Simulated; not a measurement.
# Amorphous As2Se3: valence band and core levels, part 6 of 7

How wide do site differences make the core lines of amorphous As2Se3?

DFT, PBEsol, plane-wave PAW, default files, scalar-relativistic.

So far. Step 5 (Dynamics at 300 K): Beyond half the shortest lattice vector, 4.7 Å, g(r) counts periodic images.

## 7. Valence states (continued)

Maxima picked by a test of local sharpness, so broad peaks and shoulders can be missing; peaks within 0.45 eV of a curve's cut are left out. Valence peaks, by row:

| photon energy (eV) | binding energy (eV) | height (% of the maximum within 13 eV) | main shell | its share (%) |
| --- | --- | --- | --- | --- |
| 21.2 | 9.43 | 8.227 | Se 4p | 78.87 |
| 21.2 | 4.83 | 71.27 | Se 4p | 73.95 |
| 21.2 | 3.43 | 78.05 | Se 4p | 71.94 |
| 21.2 | 2.63 | 78.79 | Se 4p | 73.5 |
| 21.2 | 1.23 | 100 | Se 4p | 87.71 |
| 40.8 | 13.83 | 36.51 | Se 4s | 61.06 |
| 40.8 | 11.58 | 20.94 | Se 4s | 49.97 |
| 40.8 | 10.48 | 27.91 | As 4s | 46.26 |
| 40.8 | 9.43 | 33.2 | As 4s | 55.18 |
| 40.8 | 3.43 | 79.63 | Se 4p | 67.71 |
| 40.8 | 2.63 | 80.59 | Se 4p | 69 |
| 40.8 | 1.23 | 100 | Se 4p | 84.22 |
| 1487 | 14.68 | 68.75 | Se 4s | 70.49 |
| 1487 | 13.83 | 80.05 | Se 4s | 72.66 |
| 1487 | 12.98 | 75.91 | Se 4s | 82.59 |
| 1487 | 11.58 | 43.91 | Se 4s | 62.18 |
| 1487 | 10.48 | 54.9 | As 4s | 46.84 |
| 1487 | 9.43 | 62.26 | As 4s | 58.62 |
| 1487 | 3.43 | 83.33 | Se 4p | 60.57 |
| 1487 | 2.63 | 84.29 | Se 4p | 61.76 |
| 1487 | 1.23 | 100 | Se 4p | 78.84 |
| 8048 | 14.73 | 90.06 | Se 4s | 75.39 |
| 8048 | 13.78 | 104.5 | Se 4s | 78.49 |
| 8048 | 12.98 | 100 | Se 4s | 87.54 |
| 8048 | 11.58 | 56.74 | Se 4s | 67.2 |
| 8048 | 10.53 | 69.76 | As 4s | 49.96 |
| 8048 | 9.43 | 77.92 | As 4s | 63.83 |
| 8048 | 3.43 | 41.22 | Se 4p | 47.67 |
| 8048 | 2.58 | 42.07 | Se 4p | 48.33 |
| 8048 | 1.28 | 46.58 | Se 4p | 65.6 |
| 9252 | 14.73 | 90.02 | Se 4s | 75.66 |
| 9252 | 13.78 | 104.4 | Se 4s | 78.77 |
| 9252 | 12.93 | 100 | Se 4s | 88.22 |
| 9252 | 11.58 | 56.66 | Se 4s | 67.49 |
| 9252 | 10.53 | 69.59 | As 4s | 50.11 |
| 9252 | 9.43 | 77.64 | As 4s | 64.09 |
| 9252 | 3.43 | 37.61 | Se 4p | 45.58 |
| 9252 | 2.58 | 38.43 | Se 4p | 46.15 |
| 9252 | 1.28 | 42.06 | Se 4p | 63.38 |

Shapes are the site's partial DOS without matrix elements, which overweights lines from ligand s bands. Intensity against emission energy less the core level's binding energy, zero at the valence-band maximum; read off at these points; 7 of 10 lines; values in % of the unpolarised maximum:

| emission energy less the core level's binding energy (eV) | As K-beta valence | As K-beta valence, E along x | As K-beta valence, E along y | As K-beta valence, E along z | As L3-N1 | Se K-beta valence | Se K-beta valence, E along x |
| --- | --- | --- | --- | --- | --- | --- | --- |
| -17.00 | 3.59 | 3.58 | 3.58 | 3.60 | 4.53 | 2.45 | 2.37 |
| -16.50 | 4.60 | 4.60 | 4.58 | 4.62 | 7.01 | 2.94 | 2.81 |
| -16.00 | 6.14 | 6.15 | 6.10 | 6.18 | 12.7 | 3.63 | 3.44 |
| -15.50 | 8.31 | 8.28 | 8.29 | 8.36 | 24.0 | 4.50 | 4.26 |
| -15.00 | 10.9 | 10.7 | 11.0 | 10.9 | 37.7 | 5.41 | 5.18 |
| -14.50 | 13.2 | 12.9 | 13.7 | 13.1 | 46.4 | 6.18 | 5.98 |
| -14.00 | 15.0 | 14.5 | 15.7 | 14.7 | 47.5 | 6.73 | 6.57 |
| -13.50 | 15.8 | 15.3 | 16.7 | 15.4 | 41.6 | 7.09 | 6.99 |
| -13.00 | 15.6 | 15.1 | 16.4 | 15.4 | 34.7 | 7.37 | 7.37 |
| -12.50 | 14.7 | 14.1 | 15.4 | 14.5 | 32.2 | 7.76 | 7.87 |
| -12.00 | 13.5 | 12.9 | 14.3 | 13.5 | 38.0 | 8.40 | 8.57 |
| -11.50 | 12.9 | 12.2 | 13.7 | 12.9 | 50.0 | 9.28 | 9.42 |
| -11.00 | 12.9 | 12.1 | 13.6 | 12.9 | 65.4 | 10.4 | 10.4 |
| -10.50 | 13.2 | 12.5 | 13.8 | 13.4 | 81.7 | 11.6 | 11.5 |
| -10.00 | 13.6 | 13.1 | 13.9 | 13.9 | 94.4 | 12.7 | 12.8 |
| -9.50 | 14.0 | 13.7 | 14.0 | 14.4 | 99.9 | 13.7 | 13.9 |
| -9.00 | 14.3 | 14.2 | 14.2 | 14.6 | 88.0 | 14.3 | 14.7 |
| -8.50 | 14.8 | 14.9 | 14.7 | 15.0 | 58.9 | 15.0 | 15.4 |
| -8.00 | 16.1 | 16.3 | 16.1 | 16.0 | 30.5 | 16.3 | 16.6 |
| -7.50 | 19.1 | 19.4 | 19.4 | 18.6 | 15.8 | 19.0 | 19.2 |
| -7.00 | 24.7 | 25.2 | 25.3 | 23.6 | 9.94 | 24.0 | 24.2 |
| -6.50 | 34.2 | 34.9 | 35.4 | 32.2 | 7.63 | 32.2 | 32.3 |
| -6.00 | 48.2 | 49.0 | 50.3 | 45.2 | 7.26 | 44.0 | 43.8 |
| -5.50 | 64.8 | 65.2 | 67.7 | 61.4 | 8.29 | 57.5 | 57.0 |
| -5.00 | 79.6 | 79.2 | 82.4 | 77.2 | 10.1 | 69.8 | 69.0 |
| -4.50 | 90.3 | 89.6 | 91.5 | 89.9 | 12.4 | 78.9 | 78.2 |
| -4.00 | 97.0 | 96.6 | 95.7 | 98.7 | 14.6 | 85.4 | 85.0 |
| -3.61 | 99.6 | 99.6 | 96.6 | 103 | 15.9 | 89.3 | 89.3 |
| -3.50 | 99.9 | 99.9 | 96.6 | 103 | 16.2 | 90.2 | 90.4 |
| -3.41 | 100.0 | 100 | 96.4 | 104 | 16.4 | 91.0 | 91.2 |
| -3.31 | 99.9 | 100 | 96.1 | 104 | 16.7 | 91.8 | 92.2 |
| -3.00 | 98.6 | 98.7 | 94.1 | 103 | 17.3 | 94.1 | 95.0 |
| -2.50 | 92.9 | 93.1 | 87.5 | 98.2 | 18.1 | 97.4 | 99.0 |
| -2.00 | 83.9 | 84.6 | 76.9 | 90.2 | 18.0 | 99.8 | 102 |
| -1.50 | 73.2 | 74.9 | 64.7 | 80.0 | 17.4 | 98.8 | 100 |
| -1.00 | 61.5 | 63.9 | 52.5 | 68.1 | 15.8 | 91.2 | 91.7 |
| -0.50 | 49.0 | 51.3 | 40.8 | 54.9 | 12.4 | 76.2 | 76.1 |
| 0.00 | 36.7 | 38.4 | 30.3 | 41.3 | 7.92 | 57.7 | 57.3 |
| 0.50 | 26.2 | 27.3 | 21.8 | 29.6 | 4.37 | 41.2 | 40.7 |
| 1.00 | 18.8 | 19.5 | 15.8 | 21.0 | 2.60 | 29.1 | 28.8 |

Window up to 5.4 eV. Shell moments, by row:

| element | shell | occupied states an atom | centre of occupied part (eV) | rms width of occupied part (eV) | centre up to the window's top (eV) | rms width up to the window's top (eV) |
| --- | --- | --- | --- | --- | --- | --- |
| As | 4s | 1.849 | -9.833 | 3.695 | -9.029 | 4.69 |
| As | 4p | 2.925 | -4.393 | 3.432 | -0.9343 | 4.381 |
| Se | 4s | 1.889 | -12.06 | 3.115 | -11.35 | 4.36 |
| Se | 4p | 4.175 | -3.315 | 2.741 | -1.662 | 3.552 |

Shapes are the site's partial DOS without matrix elements, which overweights lines from ligand s bands. Emission peaks, by row:

| line | energy (eV) | height (%) |
| --- | --- | --- |
| As K-beta valence | -3.38 | 100 |
| As K-beta valence, E along x | -3.38 | 100.1 |
| As K-beta valence, E along y | -3.58 | 96.65 |
| As K-beta valence, E along z | -3.28 | 103.7 |
| As L3-N1 | -14.18 | 48.05 |
| As L3-N1 | -9.53 | 100 |
| Se K-beta valence | -1.83 | 100 |
| Se K-beta valence, E along x | -1.88 | 101.7 |
| Se K-beta valence, E along y | -1.98 | 98.82 |
| Se K-beta valence, E along z | -1.68 | 99.76 |
| Se L3-N1 | -13.38 | 100 |

ELF in the bc plane at fractional x = 0.805, with atoms of As and Se within 0.2 Å of it. It is the smooth field of the valence electrons, not physical close to the nuclei.

Ten even steps from '_' (0.00) to '@' (0.87), each cell a mean:
```
--::....________________________________________..::
::::..________________________....______________..::
________________......____::==****++--..____________
____________..--==++==::::==##%%@@@@##++..__________
____________--**####**++==**%%@@@@@@@@##--__________
__________..++##%%##******##%%**==**@@%%++..________
..--====::::++##++----****##%%++--**@@%%++..________
**##%%%%**--==##++----++****%%%%%%@@@@%%++..______::
%%%%%%@@%%**==++**++++**====**%%%%@@%%**::______::**
@@##++##%%##====**####**--..::==++==--..______..++%%
@@**--++%%##--::++##%%##==......::--::..______..##@@
@@%%****##**::::++######++----==**####**--..__..**@@
%%%%%%####++::--****++****++**##%%@@@@%%**::____--##
==++******==--++##**==++****##%%%%%%@@@@##--____..::
....--========++%%%%######****##%%%%%%%%##--________
::------======++##%%%%%%**--==**##%%%%**==..____..::
%%##****==------++##%%**--..::==******==::____::**%%
@@%%%%%%**==::....----::__..::++******++--..__==%%@@
##==**%%%%++::____________--**%%%%######**::..==@@@@
**::++%%@@##--__________::##@@@@%%++**%%##==..--%%@@
##**##@@@@%%==..________==%%@@@@%%++**%%##==..::**%%
##%%%%%%%%##==..______..==%%@@@@%%######**--__..--**
++******++==..__________::++######**++++--..____::==
------::....______________..::----::::::..______..::
```
Columns run along b (9.4 Å), rows up along c (9.4 Å). Atoms in or near the plane, at fractional coordinates: As at (0.37, 0.69), Se at (0.05, 0.19), Se at (0.63, 0.74), Se at (0.09, 0.56).

Valence density in the bc plane at fractional x = 0.805, with atoms of As and Se within 0.2 Å of it. It is the smooth field of the valence electrons, not physical close to the nuclei.

Ten steps, logarithmic in the rise over the least value, from '_' (0 e/Å³) to '@' (25 e/Å³), each cell a mean:
```
____________________________________________________
____________________________________________________
____________________________________________________
____________________________....::::..______________
______________..............::==++==::..____________
______________..--++==::::::--##@@##==..____________
____________..--**@@%%++::::--##@@%%==..____________
__............--##@@@@++::::::==++==::..____________
::--==--::....::==**++--......::::::..____________..
--**%%##--::....::::::::..____......______________..
==%%@@%%==::......::::....______....______________..
--++##++--........::--::..........::....__________..
..::--::::......::==**++::....::--==--::..__________
__..............::++##**--::::--++**++::..__________
____............::==++==::....::==++==::..__________
__................::::::......::::--::..____________
..::::......______....________....::....__________..
--==--::....__________________....::::..________..::
**%%##==::..________________..::------::..______..--
##@@%%==::..________________..::++**++--..______..--
++**++--..__________________..--++##**--..______..::
::::::....__________________..::--==--::..______....
......________________________....::....__________..
____________________________________________________
```
Columns run along b (9.4 Å), rows up along c (9.4 Å). Atoms in or near the plane, at fractional coordinates: As at (0.37, 0.69), Se at (0.05, 0.19), Se at (0.63, 0.74), Se at (0.09, 0.56).

Electrostatic potential energy in the bc plane at fractional x = 0.805, with atoms of As and Se within 0.2 Å of it. With pseudopotentials it is smooth inside the atoms' cores, unlike the true potential.

Ten even steps from '0' (-14 eV) to '9' (12 eV), each cell a mean:
```
89999999999999999999999998
99999999999999999999999999
99999999999999999999999999
99999999888899865689999999
99999998645788400038999999
99999984121266024306999999
99999971598235024306999999
87678871699236301027999999
51015873143157753479999998
12321687423578888899999997
03530588766678988889999996
21211688631257876568999998
73126887314216740015899999
98777776237415610102799999
99876677412126620003799999
98876678753468751026899999
76677788888889887678999998
10037889999999986567999985
23206899999999861004899971
24305999999999830101699970
01027999999999820210699972
32368999999999851003799986
77899999999999986457899988
88999999999999998888999988
```
Columns run along b (9.4 Å; values clipped at the 3rd and 97th percentile), rows up along c (9.4 Å). Atoms in or near the plane, at fractional coordinates: As at (0.37, 0.69), Se at (0.05, 0.19), Se at (0.63, 0.74), Se at (0.09, 0.56).

Recipe: projected DOS times atomic cross section and asymmetry factor (linear light, 10° from the polarisation), occupied states only, Fermi edge at 20 K, a Lorentzian width of 0.1 eV growing by 0 eV per eV of binding energy, and a resolution of 0.6 eV. Curves are cut 10 eV under the photon energy, above any shell that the free atom's threshold puts out of reach, or at the lower edge of the window: 10.6 eV at 21.2 eV, 17.4 eV at 40.8 eV, 17.4 eV at 1486.7 eV, 17.4 eV at 8047.8 eV and 17.4 eV at 9251.7 eV. Matrix elements of the solid and inelastic losses aren't modelled, nor non-dipole terms, which matter above 3 keV.

Share of each shell in the spectrum's area (%), by photon energy:

| shell | 21.2 eV | 40.8 eV | 1486.7 eV | 8047.8 eV | 9251.7 eV |
| --- | --- | --- | --- | --- | --- |
| As 4s | 0.0 | 11.6 | 17.1 | 26.9 | 27.7 |
| As 4p | 21.6 | 16.8 | 13.4 | 5.7 | 5.1 |
| Se 4s | 0.0 | 16.2 | 31.2 | 50.2 | 51.8 |
| Se 4p | 78.4 | 55.4 | 38.3 | 17.2 | 15.4 |

The largest force component on a free atom is 0.037 eV/Å, a little over the usual target of 0.03 eV/Å.

Measured cost of this study's runs, whether or not they are used above (PBEsol, As2Se3, 30 atoms), all on 4 threads of Arm Neoverse V1, shared host:

| run | k-mesh | cutoff | wall time |
| --- | --- | --- | --- |
| relaxation of atoms | 1×1×1 | 320 eV | 81 s |
| dynamics of 150 steps | 1×1×1 | 320 eV | 7.9 min |
| dynamics of 120 steps | 1×1×1 | 320 eV | 5.8 min |
| dynamics of 80 steps | 1×1×1 | 320 eV | 3.9 min |
| relaxation of atoms | 2×2×2 | 420 eV | 11 min |
| SCF, fields at the nuclei and DOS | 2×2×2 | 420 eV | 77 s |
| SCF and core-level binding energies | 2×2×2 | 420 eV | 7.6 min |

[end of part 6 of 7]

[Logs are printed without paths, hosts, clocks, repeated set-up lines and the standing remarks that a program may print on its own settings, such as how far it seeks lower states.]

[Hosts, paths, dates, database ids (printed as entryN), source tags and the programs' standing remarks are cut or masked in the printed files.]

[Maps of the electrostatic potential energy from the program leave out the sawtooth potential of an applied field or a dipole correction, so their vacuum need not be flat; work functions include it.]
